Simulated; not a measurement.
# Barriers and T(E) in Si/ZnS/Ca

Aim: where the metal's Fermi level sits in the semiconductor's gap in Si/ZnS/Ca, and what the stack passes. The semiconductor is Si diamond(111), undoped, with its far face capped by hydrogen, and the metal is Ca fcc(111), with ZnS wurtzite(0001) between them (whole bilayers). After relaxation the nearest pair at the metal is Ca–Zn at 3.13 Å, along the normal. The common net has a side of 3.868 Å, which strains the semiconductor by +0.0 %, the layer between by +0.5 % and the metal by -0.9 %, against typed lattice constants near PBE's. The first steps treat the bulk crystals alone.

Method: PBE DFT, plane waves, PAW files, in the first sound run; inputs show where later runs differ.

This is a report of a sequence of runs, with most program output left out.

### Step 1. The structure

Symmetry: Fd-3m, No. 227, cubic system. The conventional cell has a = 5.470 Å, b = 5.470 Å, c = 5.470 Å, α = 90.00°, β = 90.00°, γ = 90.00°. Si has 4 Si at 2.37 Å nearest.

Structure file:

```cif
data_structure
_symmetry_space_group_name_H-M 'Fd-3m:1'
_symmetry_Int_Tables_number 227
_cell_length_a 5.4701
_cell_length_b 5.4701
_cell_length_c 5.4701
_cell_angle_alpha 90.000
_cell_angle_beta 90.000
_cell_angle_gamma 90.000
_cell_volume 163.67
loop_
_atom_site_label
_atom_site_type_symbol
_atom_site_symmetry_multiplicity
_atom_site_Wyckoff_symbol
_atom_site_fract_x
_atom_site_fract_y
_atom_site_fract_z
_atom_site_occupancy
Si1 Si 8 b 0.50000 0.00000 0.00000 1
```

### Step 2. The strained electrode, 6 atoms, electrode Si diamond(111)

The electrode is held to the junction's net and relaxed along the normal; its spacing is used for the ideal lead layers.

Contents of input.yaml:

```yaml
crystal:
  lattice:
    - [3.868, 0.0, 0.0]
    - [-1.934, 3.3497862618, 0.0]
    - [0.0, 0.0, 9.474102032]
  atoms:
    - { symbol: Si, position: [0.0, 0.0, 0.0] }
    - { symbol: Si, position: [0.0, 0.0, 0.25] }
    - { symbol: Si, position: [0.3333333333, 0.6666666667, 0.3333333333] }
    - { symbol: Si, position: [0.3333333333, 0.6666666667, 0.5833333333] }
    - { symbol: Si, position: [0.6666666667, 0.3333333333, 0.6666666667] }
    - { symbol: Si, position: [0.6666666667, 0.3333333333, 0.9166666667] }
kpoints:
  mp_grid: { grid: [12, 12, 3] }
scf:
  occupations: { method: fermi_dirac, width: 0.1 }
  max_iter: 150
hamiltonian:
  xc: pbe
relax:
  f_tol: 0.01
  max_steps: 40
  cell: { fix: [a, b, angles] }
```

Run with:

```sh
dft run input.yaml --threads 4 --pin off --max-ram 10240MiB --backend cpu --events-out ev --progress --plain --runs-dir out
```

Wall time 3.9 s (4 threads of Arm Neoverse V1, shared host); peak memory 0.44 GiB; 13 s of CPU time.

Little changed from the start: no atom moved by 0.005 Å and no cell edge by 0.1 %.

This step gave:

| Property | Result |
| --- | --- |
| free energy | -3814.8612 eV |
| Fermi energy | 6.322 eV |
| pressure | 0.002930 GPa |

### Step 3. The strained electrode, 3 atoms, electrode Ca fcc(111)

System of this step: Ca. Symmetry: R-3m, No. 166, trigonal system. The conventional cell has a = 3.868 Å, b = 3.868 Å, c = 9.621 Å, α = 90.00°, β = 90.00°, γ = 120.00°. Nearest to Ca lie 12 Ca at 3.87 to 3.91 Å.

input.yaml, the sections that differ from step 2:

```yaml
crystal:
  lattice:
    - [3.868, 0.0, 0.0]
    - [-1.934, 3.3497862618, 0.0]
    - [0.0, 0.0, 9.6213263507]
  atoms:
    - { symbol: Ca, position: [0.0, 0.0, 0.0] }
    - { symbol: Ca, position: [0.3333333333, 0.6666666667, 0.3333333333] }
    - { symbol: Ca, position: [0.6666666667, 0.3333333333, 0.6666666667] }
# kpoints, scf, hamiltonian, relax: as in step 2
```

Elapsed: 6.5 s, on 4 threads; peak memory 0.46 GiB.

The steps of the relaxation:

```tsv
step	energy less that of the first step (eV)	largest force component (eV/Å)	pressure (GPa)	volume (Å³)
1	0.0000	0.0000	0.27	124.66
2	-0.0003	0.0000	0.31	124.39
3	-0.0004	0.0000	0.35	124.07
4*	-0.0003	0.0000	0.35	124.07
```

Relaxation steps marked * repeat the geometry before them on a plane-wave basis chosen anew for their cell, so energy and pressure can jump there.

The run keeps the 36 symmetry operations that it works with, so distortions that break them were not tested.

```tsv
conventional cell, symmetrised	before	after	change
a (Å)	3.868	3.868	-0.0 %
b (Å)	3.868	3.868	-0.0 %
c (Å)	9.621	9.576	-0.5 %
volume (Å³/atom)	41.55	41.36	-0.5 %
```

Final coordinates:

```cif
data_structure
_symmetry_space_group_name_H-M 'P 1'
_symmetry_Int_Tables_number 1
_cell_length_a 3.8680
_cell_length_b 3.8680
_cell_length_c 9.5758
_cell_angle_alpha 90.000
_cell_angle_beta 90.000
_cell_angle_gamma 120.000
_cell_volume 124.07
loop_
_atom_site_label
_atom_site_type_symbol
_atom_site_fract_x
_atom_site_fract_y
_atom_site_fract_z
_atom_site_occupancy
Ca1 Ca 0.00000 0.00000 0.00000 1
Ca2 Ca 0.33333 0.66667 0.33333 1
Ca3 Ca 0.66667 0.33333 0.66667 1
```

This step gave:

```yaml
free_energy: -5450.6409 eV
fermi_energy: 5.093 eV
pressure: 0.3544 GPa
```

The cell shrank by 0.5 % in volume.

### Step 4. Relaxation

System of this step: Si/ZnS/Ca. The cell holds 16 atoms: 6 Si, 2 S, 2 Zn, 5 Ca and 1 H. Its edges and angles: a = 3.868 Å, b = 3.868 Å, c = 45.092 Å, α = 90.0°, β = 90.0°, γ = 120.0°. Vacuum lies along c.

The bonds at the contact set its dipole, and with it the barrier heights, so the interface is relaxed first in a short slab. The dipole correction removes the field between the unlike outer faces.

Contents of input.yaml:

```yaml
crystal:
  lattice:
    - [3.868, 0.0, 0.0]
    - [-1.934, 3.3497862618, 0.0]
    - [0.0, 0.0, 45.0922761419]
  atoms:
    - { symbol: Si, position: [0.0, 0.0, 0.1774139761] }
    - { symbol: Si, position: [0.33333333, 0.66666667, 0.1949227064] }
    - { symbol: Si, position: [0.33333333, 0.66666667, 0.2474488974] }
    - { symbol: Si, position: [0.66666667, 0.33333333, 0.2649576277] }
    - { symbol: Si, position: [0.66666667, 0.33333333, 0.3174838187] }
    - { symbol: Si, position: [0.0, 0.0, 0.334992549] }
    - { symbol: S, position: [0.0, 0.0, 0.3840031599] }
    - { symbol: Zn, position: [0.33333333, 0.66666667, 0.4011588682] }
    - { symbol: S, position: [0.33333333, 0.66666667, 0.4537418117] }
    - { symbol: Zn, position: [0.0, 0.0, 0.47089752] }
    - { symbol: Ca, position: [0.0, 0.0, 0.5380930635] }
    - { symbol: Ca, position: [0.33333333, 0.66666667, 0.6092163036] }
    - { symbol: Ca, position: [0.66666667, 0.33333333, 0.6803395437] }
    - { symbol: Ca, position: [0.0, 0.0, 0.7514627838] }
    - { symbol: Ca, position: [0.33333333, 0.66666667, 0.8225860239] }
    - { symbol: H, position: [0.0, 0.0, 0.1441488556] }
kpoints:
  mp_grid: { grid: [8, 8, 1] }
scf:
  occupations: { method: fermi_dirac, width: 0.1 }
  max_iter: 150
hamiltonian:
  xc: pbe
efield:
  axis: 3
  dipole_correction: true
relax:
  f_tol: 0.04
  max_steps: 60
output:
  forces: true
```

Elapsed: 56 s, on 4 threads; peak memory 1.3 GiB; 3.6 min of CPU time.

This run has no spin polarisation although its electron count is odd.

The steps of the relaxation:

```tsv
step	energy less that of the first step (eV)	largest force component (eV/Å)
1	0.0000	0.8855
2	-0.1155	0.5226
3	-0.1445	0.1369
4	-0.1467	0.0605
5	-0.1470	0.0075
```

Forces are held to the 6 operations that the run works with; a distortion that breaks them can't arise in this run.

The atoms that moved most (Å):

```tsv
atom	dx	dy	dz	length
Ca11	0.000	0.000	0.182	0.182
Si6	0.000	0.000	-0.159	0.159
Ca12	0.000	0.000	0.148	0.148
S7	0.000	0.000	-0.131	0.131
Ca13	0.000	0.000	0.130	0.130
Ca14	0.000	0.000	0.112	0.112
S9	0.000	0.000	-0.091	0.091
Si5	0.000	0.000	-0.089	0.089
```

Numbers from this step:

| Item | Value |
| --- | --- |
| free energy | -21358.6867 eV |
| Fermi energy | 3.292 eV |

The largest force component on a free atom ends at 0.0075 eV/Å. At one or more of this run's solves the program warned of density in the dipole ramp over its bound, where dipole, forces and levels can be off.

### Step 5. T(E) from the semiconductor into the metal, atomic planes in the barrier 4, gap between the electrodes 9.5 Å

This step: PBE DFT, plane waves, PAW files; ballistic transmission by layer matching between semi-infinite leads.

System of this step: Si/ZnS/Ca. The cell holds 26 atoms: 12 Si, 2 S, 2 Zn, 9 Ca and 1 H. Its edges and angles: a = 3.868 Å, b = 3.868 Å, c = 67.017 Å, α = 90.0°, β = 90.0°, γ = 120.0°. Regions: left electrode, 12 atoms (12 Si); barrier, 4 atoms (2 S and 2 Zn); right electrode, 9 atoms (9 Ca). Vacuum lies along c.

The semiconductor is one lead and the metal the other. The lead's open channels mark its band edges against the Fermi level.

Contents of input.yaml:

```yaml
crystal:
  lattice:
    - [3.868, 0.0, 0.0]
    - [-1.934, 3.3497862618, 0.0]
    - [0.0, 0.0, 67.0172672842]
  atoms:
    - { symbol: Si, position: [0.0, 0.0, 0.1268329842] }
    - { symbol: Si, position: [0.33333333, 0.66666667, 0.138613657] }
    - { symbol: Si, position: [0.33333333, 0.66666667, 0.1739556757] }
    - { symbol: Si, position: [0.66666667, 0.33333333, 0.1857363485] }
    - { symbol: Si, position: [0.66666667, 0.33333333, 0.2210783671] }
    - { symbol: Si, position: [0.0, 0.0, 0.23285904] }
    - { symbol: Si, position: [0.0, 0.0, 0.2682010586] }
    - { symbol: Si, position: [0.33333333, 0.66666667, 0.2799817315] }
[... 14 atom lines left out ...]
    - { symbol: Ca, position: [0.0, 0.0, 0.800291814] }
    - { symbol: Ca, position: [0.33333333, 0.66666667, 0.8479205606] }
    - { symbol: Ca, position: [0.66666667, 0.33333333, 0.8955493072] }
    - { symbol: H, position: [0.0, 0.0, 0.1044506928] }
kpoints:
  mp_grid: { grid: [8, 8, 1] }
scf:
  occupations: { method: fermi_dirac, width: 0.1 }
  max_iter: 150
hamiltonian:
  xc: pbe
efield:
  axis: 3
  dipole_correction: true
output:
  transmission:
    kmesh: [12, 12]
    e_range: [-2.5, 2.5]
    de: 0.05
    leads: [[4, 6], [21, 22]]
  dos: { projected: true, e_range: [-6, 5], de: 0.05 }
  write_potential: true
  write_density: true
  volumetric_format: npy
  elf: true
```

Elapsed: 4.3 min, on 4 threads; peak memory 2.7 GiB; 13 min of CPU time.

This step gave:

- free energy: -32441.0622 eV
- Fermi energy: 4.091 eV
- level to which the leads are filled: 0 eV from the Fermi level
- transmission at the Fermi level (a spin, zone mean): 0
- channels of the lower lead: 0
- channels of the upper lead: 0.9861
- potential step in the lower lead: 63.7 meV
- potential step in the upper lead: 6.4 meV

One spin. The transmission, zone mean by energy, zero at the Fermi level:

```tsv
energy (eV)	transmission, zone mean
-2.50	0.0333
-2.35	0.0335
-2.15	0.0334
-2.00	0.0260
-1.80	0.0261
-1.65	0.0260
-1.45	0.0236
-1.30	0.0218
-1.10	0.0114
-0.95	0.00509
-0.80	0.00120
-0.60	0
-0.45	0
-0.25	0
-0.10	0
0.00	0
0.10	4.2e-4
0.25	0.0895
0.45	0.105
0.55	0.204
0.60	0.108
0.75	0.106
0.80	0.0929
0.95	0.126
1.10	0.210
1.25	0.356
1.30	0.320
1.45	0.216
1.65	0.175
1.80	0.204
1.85	0.226
2.00	0.199
2.15	0.0705
2.35	0.0281
2.50	0.0232
```

One spin. The open channels, zone mean by energy, zero at the Fermi level:

```tsv
energy (eV)	lower lead	upper lead
-2.50	1.63	0.382
-2.35	1.59	0.424
-2.25	1.51	0.424
-2.10	1.38	0.507
-1.95	1.34	0.590
-1.80	1.13	0.590
-1.70	0.938	0.590
-1.55	0.771	0.632
-1.40	0.646	0.757
-1.30	0.562	0.757
-1.15	0.354	0.840
-1.00	0.312	0.833
-0.90	0.146	0.812
-0.75	0.146	0.896
-0.60	0.0208	0.854
-0.45	0	0.833
-0.35	0	0.833
-0.20	0	0.625
-0.05	0	1.03
0.00	0	0.986
0.05	0.0417	0.903
0.20	0.125	0.778
0.35	0.292	0.903
0.45	0.333	1.07
0.60	0.5	1.26
0.75	0.75	1.05
0.90	0.861	1.09
1.00	0.986	1.22
1.15	1.28	1.32
1.30	1.40	1.15
1.40	1.74	1.07
1.55	1.99	1.07
1.70	2.19	0.944
1.80	2.15	0.903
1.95	2.28	0.819
2.10	2.03	0.653
2.25	1.78	0.632
2.35	1.83	0.576
2.50	1.78	0.882
```

Projected DOS an atom over height of the atomic layer and energy from the Fermi level. Layers: H Si Si Si Si Si Si Si Si Si Si Si Si S Zn S Zn Ca Ca Ca Ca Ca Ca Ca Ca Ca; projections on atoms miss part of the total, and the computed bands can run out at the top of the range; a column is the mean of 2 neighbouring layers, the last of those left over.

Ten even steps from '0' (0.00 states/eV) to '9' (1.06 states/eV), each cell a mean:
```
0112335100000
0112223010100
0001111021000
0000011121222
0000000134445
0000000035554
0000000036666
1222210035555
2444310023344
1444321323434
3877763514343
2655553611222
3866674712222
3677675711221
3564567911111
3456656600110
4445659400000
6544437310000
1111137420000
0011139520000
1111135520000
0111112200000
```
Columns: height of the atomic layer (Å) from 7.75 to 58.4 (not evenly spaced); rows upwards: energy from the Fermi level (eV) from -6 to 1.05.

Valence density in the ca plane at fractional y = 0.000, with atoms of Si and S and Zn and Ca and H within 0.2 Å of it. It is the smooth field of the valence electrons, not physical close to the nuclei.

Ten steps, logarithmic in the rise over the least value, from '0' (0 e/Å³) to '9' (29 e/Å³), each cell a mean:
```
00000000000011101123323210000025884100135653
00000000000011111112233210000012332100013431
00000100000011111001111100000011110000001110
00011111000001110000000000000111000000000000
00011221100001100000000000000111000000000000
00011211000001100000000000000111000000000000
00001111000011110000111100000011100000000000
00000000000011111111222100000011221000012221
00000000000011111122333210000013653100025552
00000000000011001223212210000026995100146664
```
Columns run along c (16.0 Å, from fractional 0.29 to 0.53 of the cell), rows up along a (3.9 Å). Atoms in or near the plane, at fractional coordinates: Si at (0.37, 0.00), S at (0.41, 0.00), Zn at (0.47, 0.00), Ca at (0.51, 0.00).

Electrostatic potential energy in the ca plane at fractional y = 0.000, with atoms of Si and S and Zn and Ca and H within 0.2 Å of it. With pseudopotentials it is smooth inside the atoms' cores, unlike the true potential.

Ten even steps from '0' (-44 eV) to '9' (7 eV), each cell a mean:
```
99999999999973000574121589999963013799840004
99999999999987435787434799999986446999874246
99999999999998888999888999999999889999987778
99998889999998999999999999999999999999999999
99988888999988899999999889999999999999999999
99998888999988899999999999999999999999999999
99999999999998889999999999999999999999998889
99999999999998767898767899999998668999986568
99999999999985102686212699999974225899851015
99999999999972000574131489999962003799730003
```
Columns run along c (16.0 Å, from fractional 0.29 to 0.53 of the cell; values clipped at the 3rd and 97th percentile), rows up along a (3.9 Å). Atoms in or near the plane, at fractional coordinates: Si at (0.37, 0.00), S at (0.41, 0.00), Zn at (0.47, 0.00), Ca at (0.51, 0.00).

ELF in the ca plane at fractional y = 0.000, with atoms of Si and S and Zn and Ca and H within 0.2 Å of it. It is the smooth field of the valence electrons, not physical close to the nuclei.

Ten even steps from '0' (0.00) to '9' (0.87), each cell a mean:
```
33799625873000111001254179999303555567777765
75578999962001111112354138985113432235677643
97435798631013443222354102321134310012465310
85211343211135776421233210012465200000243100
53100011111246788521012332346774101110132101
64100122111236787521122221124664101100143101
96313676421124665322344100001245200001354200
96557899851001222122354115762024421113576421
44689868972000111001254159997213544456777754
43799503873000110000254279899402555667787776
```
Columns run along c (16.0 Å, from fractional 0.37 to 0.61 of the cell), rows up along a (3.9 Å). Atoms in or near the plane, at fractional coordinates: Si at (0.37, 0.00), S at (0.41, 0.00), Zn at (0.47, 0.00), Ca at (0.51, 0.00).

The semiconductor's channels close between -0.60 and +0.05 eV. In the worse lead the potential repeats within 64 meV, which the program flags as too much for a lead, so the lead is short or a field runs through it. At one or more of this run's solves the program warned of density in the dipole ramp over its bound, where dipole, forces and levels can be off.

(Part 1 of 2 ends here.)

[Logs are printed without paths, hosts, clocks, repeated set-up lines and the standing remarks that a program may print on its own settings, such as how far it seeks lower states.]

[Hosts, paths, dates, database ids (printed as entryN), source tags and the programs' standing remarks are cut or masked in the printed files.]
